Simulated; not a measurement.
**Kohn anomalies in YTe (Fm-3m)**

Does YTe (Fm-3m) have a Kohn anomaly or a soft branch that a wide smearing hides?

Method: DFT PBEsol, scalar-relativistic, plane waves, PAW.

### 1. The structure

Symmetry: Fm-3m, No. 225, cubic system. The conventional cell has a = 6.080 Å, b = 6.080 Å, c = 6.080 Å, α = 90.00°, β = 90.00°, γ = 90.00°. Nearest to Y lie 6 Te at 3.04 Å. Nearest to Te lie 6 Y at 3.04 Å. Farther neighbours and most contacts between anions are not listed.

### 2. Relaxation

Lattice constant and positions set the bands and the force constants, so the cell is relaxed first.

Contents of input.yaml:

```yaml
crystal:
  lattice:
    - [0.0, 3.04, 3.04]
    - [3.04, 0.0, 3.04]
    - [3.04, 3.04, 0.0]
  atoms:
    - { symbol: "Y", position: [0.5, 0.5, 0.5] }
    - { symbol: Te, position: [0.0, 0.0, 0.0] }
kpoints:
  mp_grid: { grid: [8, 8, 8] }
hamiltonian:
  xc: pbesol
scf:
  occupations: { method: gaussian, width: 0.1 }
output:
  forces: true
  stress: true
  eigenvalues: true
  write_density: true
  write_potential: true
  elf: true
  volumetric_format: npy
relax:
  adjacent_minimum: "off"
  f_tol: 0.005
  max_steps: 80
  cell: { stress_tol: 0.05 }
```

Started as:

```bash
dft run input.yaml --threads 4 --pin off --max-ram 8192MiB --backend cpu --events-out ev --progress --plain --runs-dir out
```

Numbers of over 12 decimals in the logs are rounded to 6 here.

The program printed:

```text
[the first part of the log is left out]
  E_xc         = -297.117426
  E_vxc        = -305.161023  (∫ρ·V_xc dr)
  E_paw        = -7359.127633  (= ΣΔE_a)
  E_vpaw       = -436.346523  (= ΣTr[D̂ρ^β])
  E_aug_tail   = -0.000183  (compensation charges beyond the density's cutoff)
  E_ewald      = -2501.084580
  E_core_change = 0.523588  (= ΣΔE_core)
  E_smearing   = -0.010704  (= −TS)
  E_closure    = -0.000000  (closes the sum)
  Σ components = -10699.338896   (vs F -10699.338896, Δ=0.00e0)
--- Forces (eV/Å), atoms counted from 1 ---
  atom   1  Y      0.00000000    -0.00000000     0.00000000
  atom   2  Te    -0.00000000    -0.00000000     0.00000000
  max |Σ_I F_I| component: 1.24e-28 eV/Å
--- Stress (GPa, compression-positive) ---
        0.046321       0.000000       0.000000
        0.000000       0.046321      -0.000000
        0.000000      -0.000000       0.046321
  P = ⅓ Tr σ = 0.0463 GPa (0.463 kbar)
--- Band table (eV; the first three rows and the last of 29) ---
  k-point 0: bands = ["-31.3360", "-25.5094", "-25.5094", "-25.4807", "-25.4807", "-25.4807", "-11.3618", "-11.3618", "-11.3618", "-1.0011", "10.1128", "10.1128", "10.1128", "12.0227", "12.0227", "12.0227", "12.6482", "12.6482"]
  k-point 1: bands = ["-31.3349", "-25.5095", "-25.5095", "-25.4806", "-25.4805", "-25.4805", "-11.3843", "-11.3621", "-11.3621", "-0.8591", "9.0804", "9.5908", "9.5908", "12.2524", "12.2699", "12.2699", "13.3865", "13.3865"]
  k-point 2: bands = ["-31.3324", "-25.5098", "-25.5098", "-25.4804", "-25.4801", "-25.4801", "-11.4379", "-11.3630", "-11.3630", "-0.4857", "7.5451", "8.8266", "8.8266", "12.5089", "12.8356", "12.8356", "14.8972", "14.8972"]
  k-point 28: bands = ["-31.3279", "-25.5094", "-25.5068", "-25.4799", "-25.4799", "-25.4784", "-11.4398", "-11.4398", "-11.4092", "0.0168", "7.6310", "7.6310", "7.6923", "13.1028", "13.1028", "13.7975", "14.8996", "14.9833"]
--- Relaxed structure (1 steps of the walk, 1 accepted, 1 SCFs on fresh bases) ---
  F+E_penalty+E_count = -10699.33889572 eV   max|allowed force component| = 7.284e-29 eV/Å   (the final SCF, on the basis selected at the relaxed cell)
  cell:  # Å, volume = 56.1889 Å³
    - [0.0, 3.04, 3.04]
    - [3.04, 0.0, 3.04]
    - [3.04, 3.04, 0.0]
  atoms:
    - { symbol: Y, position: [0.500000, 0.500000, 0.500000] }
    - { symbol: Te, position: [0.0, 0.0, 0.0] }
```

Run time: 1.4 s. Hardware: 4 threads of Arm Neoverse V1, shared host; peak memory 0.37 GiB.

Little changed from the start: no atom moved by 0.005 Å and no cell edge by 0.1 %.

This step gave:

| Property | Result |
| --- | --- |
| pressure | 0.04632 GPa |
| volume per atom | 28.09 Å³ |
| metallic on mesh | yes |
| gap on the k-mesh | 0 eV |

Valence density in the ac plane of the conventional cell at fractional y = 0.000, with atoms of Y and Te within 0.2 Å of it. It is the smooth field of the valence electrons, not physical close to the nuclei.

Values in e/Å³, 9 rows by 16 columns, each cell a mean:
```
 8  4  1  0  0  0  1  3  3  2  1  0  0  0  2  6
 1  0  0  0  0  0  0  0  1  0  0  0  0  0  0  1
 0  0  0  0  0  0  0  0  0  0  0  0  0  0  0  0
 2  2  1  0  0  0  1  4  5  2  1  0  0  0  1  2
 4  3  1  0  0  1  3 11 14  6  1  0  0  1  2  4
 2  1  0  0  0  0  1  2  2  1  0  0  0  0  1  1
 0  0  0  0  0  0  0  0  0  0  0  0  0  0  0  0
 1  1  0  0  0  0  0  1  1  1  0  0  0  0  0  1
12  5  1  0  0  0  2  3  3  3  1  0  0  1  2  9
```
Columns run along a (6.1 Å), rows up along c (6.1 Å), edges of the conventional cell, whose origin can differ from the input's. Atoms in or near the plane, at fractional coordinates: Y at (0.50, 0.00), Y at (0.00, 0.50), Te at (0.00, 0.00), Te at (0.50, 0.50).

ELF in the ac plane of the conventional cell at fractional y = 0.000, with atoms of Y and Te within 0.2 Å of it. It is the smooth field of the valence electrons, not physical close to the nuclei.

Values, 9 rows by 16 columns, each cell a mean:
```
0.14 0.30 0.54 0.61 0.25 0.30 0.71 0.77 0.75 0.80 0.50 0.17 0.49 0.60 0.41 0.19
0.58 0.60 0.60 0.45 0.20 0.12 0.21 0.33 0.36 0.26 0.14 0.14 0.35 0.55 0.60 0.58
0.28 0.23 0.17 0.16 0.28 0.46 0.54 0.55 0.54 0.55 0.51 0.37 0.20 0.16 0.20 0.26
0.77 0.71 0.40 0.15 0.47 0.62 0.48 0.30 0.26 0.39 0.57 0.60 0.24 0.22 0.61 0.77
0.60 0.81 0.61 0.19 0.50 0.58 0.33 0.06 0.07 0.18 0.49 0.61 0.26 0.38 0.79 0.70
0.69 0.58 0.27 0.14 0.44 0.62 0.54 0.42 0.39 0.49 0.61 0.58 0.23 0.17 0.46 0.66
0.33 0.31 0.27 0.22 0.24 0.35 0.42 0.44 0.44 0.44 0.39 0.28 0.20 0.24 0.29 0.32
0.51 0.56 0.62 0.52 0.22 0.12 0.30 0.49 0.52 0.41 0.19 0.13 0.39 0.61 0.60 0.53
0.11 0.22 0.51 0.61 0.25 0.34 0.78 0.75 0.65 0.80 0.58 0.19 0.50 0.59 0.36 0.10
```
Columns run along a (6.1 Å), rows up along c (6.1 Å), edges of the conventional cell, whose origin can differ from the input's. Atoms in or near the plane, at fractional coordinates: Y at (0.50, 0.00), Y at (0.00, 0.50), Te at (0.00, 0.00), Te at (0.50, 0.50).

Electrostatic potential energy in the ac plane of the conventional cell at fractional y = 0.000, with atoms of Y and Te within 0.2 Å of it. With pseudopotentials it is smooth inside the atoms' cores, unlike the true potential.

Ten even steps from '0' (-49 eV) to '9' (56 eV), each cell a mean:
```
97455420001455459
54455542113455445
44555554344555544
55555555555555555
55555555555555555
44555554445555544
12455544544555431
00355547984455410
00245448995455310
01355545874455420
23455544444555542
45555555455555554
55555555555555555
45555555455555555
44455543234555544
85455531002455447
98445420001455459
```
Columns run along a (6.1 Å; values clipped at the 3rd and 97th percentile), rows up along c (6.1 Å), edges of the conventional cell, whose origin can differ from the input's. Atoms in or near the plane, at fractional coordinates: Y at (0.50, 0.00), Y at (0.00, 0.50), Te at (0.00, 0.00), Te at (0.50, 0.50).

The largest force is now zero by symmetry and the largest stress component 0.046 GPa, small enough for phonons.

### 3. Wavevectors along a line: Fermi–Dirac smearing of 0.1 eV

The smearing blurs the Fermi surface that screens the phonons; a Fermi–Dirac width is an electronic temperature.

input.yaml, the sections that differ from step 2:

```yaml
kpoints:
  mp_grid: { grid: [16, 16, 16] }
scf:
  occupations: { method: fermi_dirac, width: 0.1 }
output:
  eigenvalues: true
phonons:
  method: dfpt
  qpoints:
    - [0, 0, 0]
    - [0.0625, 0.0, 0.0625]
    - [0.1875, 0.0, 0.1875]
    - [0.3125, 0.0, 0.3125]
    - [0.4375, 0.0, 0.4375]
# crystal, hamiltonian: as in step 2
# relax: removed
```

The program printed:

```text
[...]
Crystal: 2 atoms, lattice volume = 56.189 Å³
Basis set: ecut = 420 eV, 1067 PW (Γ), exchange–correlation on 60×60×60 points (8 copies of the dense FFT grid, shifted against one another)
Bands: 18, of which v1, the nominal top of the filled ones, is band 14 counted from 1 (13 counted from 0)
Symmetry: 48 space group operations
k-points: 145 of 4096
[...]
SCF iter   1: F=—  HF=-10699.362698 eV  |F-HF|=—  |Δ(HF+E_count)|=         —  Δρ=2.42e-3  dr2=3.54e-3  ethr=1.77e-3  ⟨swp⟩=6.1  Hψ=29937  notcnv=0
automatic band count: the SCF goes on with 22 bands, as 18 were too few: the levels above may hold too much charge
[...]
SCF iter   2: F=—  HF=-10699.360766 eV  |F-HF|=—  |Δ(HF+E_count)|=   1.93e-3  Δρ=1.58e-3  dr2=1.71e-3  ethr=1.31e-5  ⟨swp⟩=2.1  Hψ=5011  notcnv=0
[...]
SCF iter  10: F=-10699.360339 eV  HF=-10699.360339 eV  |F-HF|=3.64e-12  |Δ(HF+E_count)|=  2.36e-11  Δρ=1.47e-8  dr2=8.95e-14  ethr=1.00e-12  ⟨swp⟩=8.3  Hψ=13328  notcnv=0
SCF 1 converged in 10 iterations: F = -10699.360339 eV  dr2 = 8.95e-14
[...]
NSCF: frozen V_eff on 145 k-points
[...]
DFPT response loops at q = (0, 0, 0) (fractional): preconditioner auto → Kerker (q_TF=auto, 2.415 Å⁻¹) (partly filled bands, converged f_vac=0.000); β = 1.00, the filter's whole step (`scf.mixing.beta` (0.50) is not read by the response loops under this deck's `scf.mixing.preconditioner`; to damp them name `kerker` or `kerker_dos`, under which they read `scf.mixing.beta`, and type it under 1.00, their step now; both keys bind the ground state too); Broyden in place of MSR1
[...]
SCF converged after 10 iterations
Free energy (F): -10699.360339 eV
[...]
Internal energy: -10699.322739 eV  (E = F + TS)
E sigma→0 (E₀):  -10699.341539 eV
Entropy (-TS):   -0.037600 eV (-18.800 meV/atom)
Fermi energy:    12.303051 eV
[...]
--- Band table (eV; the first three rows and the last of 145) ---
  k-point 0: bands = [... 10 lower, 10.1137, 10.1137, 10.1137, 12.0237, 12.0237, 12.0237, 12.6497, 12.6497, ... 4 higher]
  k-point 1: bands = [... 10 lower, 9.7844, 9.9517, 9.9517, 12.0983, 12.0983, 12.1229, 12.8539, 12.8539, ... 4 higher]
  k-point 2: bands = [... 10 lower, 9.0811, 9.5918, 9.5918, 12.2533, 12.2709, 12.2709, 13.3879, 13.3879, ... 4 higher]
  k-point 144: bands = [... 10 lower, 7.6316, 7.6316, 7.6931, 13.1039, 13.1039, 13.7988, 14.9014, 14.9852, ... 4 higher]
--- Phonons (Γ-DFPT): 2 representative perturbations + reference (Σ response iterations 7) ---
  ASR residual: 5.827e-4 → 0.000e0 eV/Å²; symmetrization residual: 4.048e-6 eV/Å²
  ASR residual per site (eV/Å²): 5.83e-4 1.61e-5
  Γ frequencies (cm⁻¹): 0.00 0.00 0.00 176.42 176.42 176.42
  non-analytic LO–TO correction: not included (Born effective charges unavailable; polar crystals: no LO–TO splitting at Γ)
--- Phonons (arbitrary-q DFPT): 5 explicit q-points ---
  q = [0, 0, 0] (of the zone-centre solve; hermiticity 1.35e-6, symmetrization 4.62e-12): -0.00 0.00 0.00 176.42 176.42 176.42
  q = [0.0625, 0, 0.0625] (4 solved perturbations in 3616 linear systems a pass and spin channel, the states on 1160 of 4096 k-point pairs; hermiticity 1.92e-6, symmetrization 4.51e-11): 8.05 8.05 35.57 172.91 176.75 176.75
[...]
sum rule: each row above includes the acoustic sum rule's correction from the zone centre's row sums; it moved no ω² by more than (1.34 cm⁻¹)²
```

It took 6.3 min on 4 threads; peak memory 3 GiB; 24 min of CPU time.

Each wavevector solved by linear response. The frequency by |q| along the line:

| \|q\| along the line (Å⁻¹) | mode 1 (cm⁻¹) | mode 2 (cm⁻¹) | mode 3 (cm⁻¹) | mode 4 (cm⁻¹) | mode 5 = mode 6 (cm⁻¹) |
| --- | --- | --- | --- | --- | --- |
| 0.000 | 0 | 0 | 0 | 176 | 176 |
| 0.129 | 8.05 | 8.05 | 35.6 | 173 | 177 |
| 0.388 | 24.1 | 24.1 | 97.2 | 143 | 178 |
| 0.646 | 33.2 | 33.2 | 77.7 | 145 | 176 |
| 0.904 | -11.6 | 32.0 | 32.0 | 170 | 175 |

### 4. Phonons along a line: Fermi–Dirac smearing of 0.25 eV

The smearing blurs the Fermi surface that screens the phonons; a Fermi–Dirac width is an electronic temperature.

Edit input.yaml of step 3 so:

```diff
@@ -13,3 +13,3 @@
 scf:
-  occupations: { method: fermi_dirac, width: 0.1 }
+  occupations: { method: fermi_dirac, width: 0.25 }
 output:
```

Wider smearing eases the sum over k-points of a metal but moves the result away from its zero-temperature value.

The program printed:

```text
band count auto-derived: 19 (N_el = 27.0; filled up to band 14; 18 by the electrons, moments and atoms)
[...]
Crystal: 2 atoms, lattice volume = 56.189 Å³
Basis set: ecut = 420 eV, 1067 PW (Γ), exchange–correlation on 60×60×60 points (8 copies of the dense FFT grid, shifted against one another)
Bands: 19, of which v1, the nominal top of the filled ones, is band 14 counted from 1 (13 counted from 0)
Symmetry: 48 space group operations
k-points: 145 of 4096
[...]
SCF iter   1: F=—  HF=-10699.459590 eV  |F-HF|=—  |Δ(HF+E_count)|=         —  Δρ=2.27e-3  dr2=3.08e-3  ethr=1.77e-3  ⟨swp⟩=6.2  Hψ=31100  notcnv=0
[...]
SCF iter  10: F=-10699.457461 eV  HF=-10699.457461 eV  |F-HF|=0.00e0  |Δ(HF+E_count)|=  4.55e-11  Δρ=1.30e-8  dr2=7.80e-14  ethr=1.00e-12  ⟨swp⟩=6.4  Hψ=13240  notcnv=0
SCF 1 converged in 10 iterations: F = -10699.457461 eV  dr2 = 7.80e-14
[...]
SCF converged after 10 iterations
Free energy (F): -10699.457461 eV
[...]
Internal energy: -10699.227746 eV  (E = F + TS)
E sigma→0 (E₀):  -10699.342603 eV
Entropy (-TS):   -0.229715 eV (-114.857 meV/atom)
Fermi energy:    12.248017 eV
[...]
--- Band table (eV; the first three rows and the last of 145) ---
  k-point 0: bands = [... 10 lower, 10.1138, 10.1138, 10.1138, 12.0307, 12.0307, 12.0307, 12.6593, 12.6593, ... 6 higher]
  k-point 1: bands = [... 10 lower, 9.7848, 9.9523, 9.9523, 12.1054, 12.1054, 12.1295, 12.8630, 12.8630, ... 6 higher]
  k-point 2: bands = [... 10 lower, 9.0818, 9.5931, 9.5931, 12.2593, 12.2783, 12.2783, 13.3964, 13.3964, ... 6 higher]
  k-point 144: bands = [... 10 lower, 7.6324, 7.6324, 7.6946, 13.1106, 13.1106, 13.8071, 14.9148, 14.9976, ... 6 higher]
[...]
ASR residual: 5.359e-4 → 0.000e0 eV/Å²; symmetrization residual: 3.399e-7 eV/Å²
  ASR residual per site (eV/Å²): 5.36e-4 7.36e-5
  Γ frequencies (cm⁻¹): 0.00 0.00 0.00 173.54 173.54 173.54
[...]
--- Phonons (arbitrary-q DFPT): 5 explicit q-points ---
[...]
```

The job ended after 7 min (4 threads; peak memory 3.3 GiB).

Each wavevector solved by linear response. Frequency against |q| along the line:

| \|q\| along the line (Å⁻¹) | mode 1 (cm⁻¹) | mode 2 (cm⁻¹) | mode 3 (cm⁻¹) | mode 4 (cm⁻¹) | mode 5 = mode 6 (cm⁻¹) |
| --- | --- | --- | --- | --- | --- |
| 0.000 | 0 | 0 | 0 | 174 | 174 |
| 0.129 | 8.43 | 8.43 | 35.4 | 170 | 174 |
| 0.388 | 23.6 | 23.6 | 97.2 | 142 | 175 |
| 0.646 | 29.9 | 29.9 | 79.3 | 145 | 173 |
| 0.904 | -24.6 | 27 | 27 | 168 | 173 |

Against step 3 (now smearing width 0.25 eV), the free energy moves by -48.6 meV an atom.

(Part 1 of 2 ends here.)

[Logs are printed without paths, hosts, clocks, repeated set-up lines and the standing remarks that a program may print on its own settings, such as how far it seeks lower states.]

[Hosts, paths, dates, database ids (printed as entryN), source tags and the programs' standing remarks are cut or masked in the printed files.]
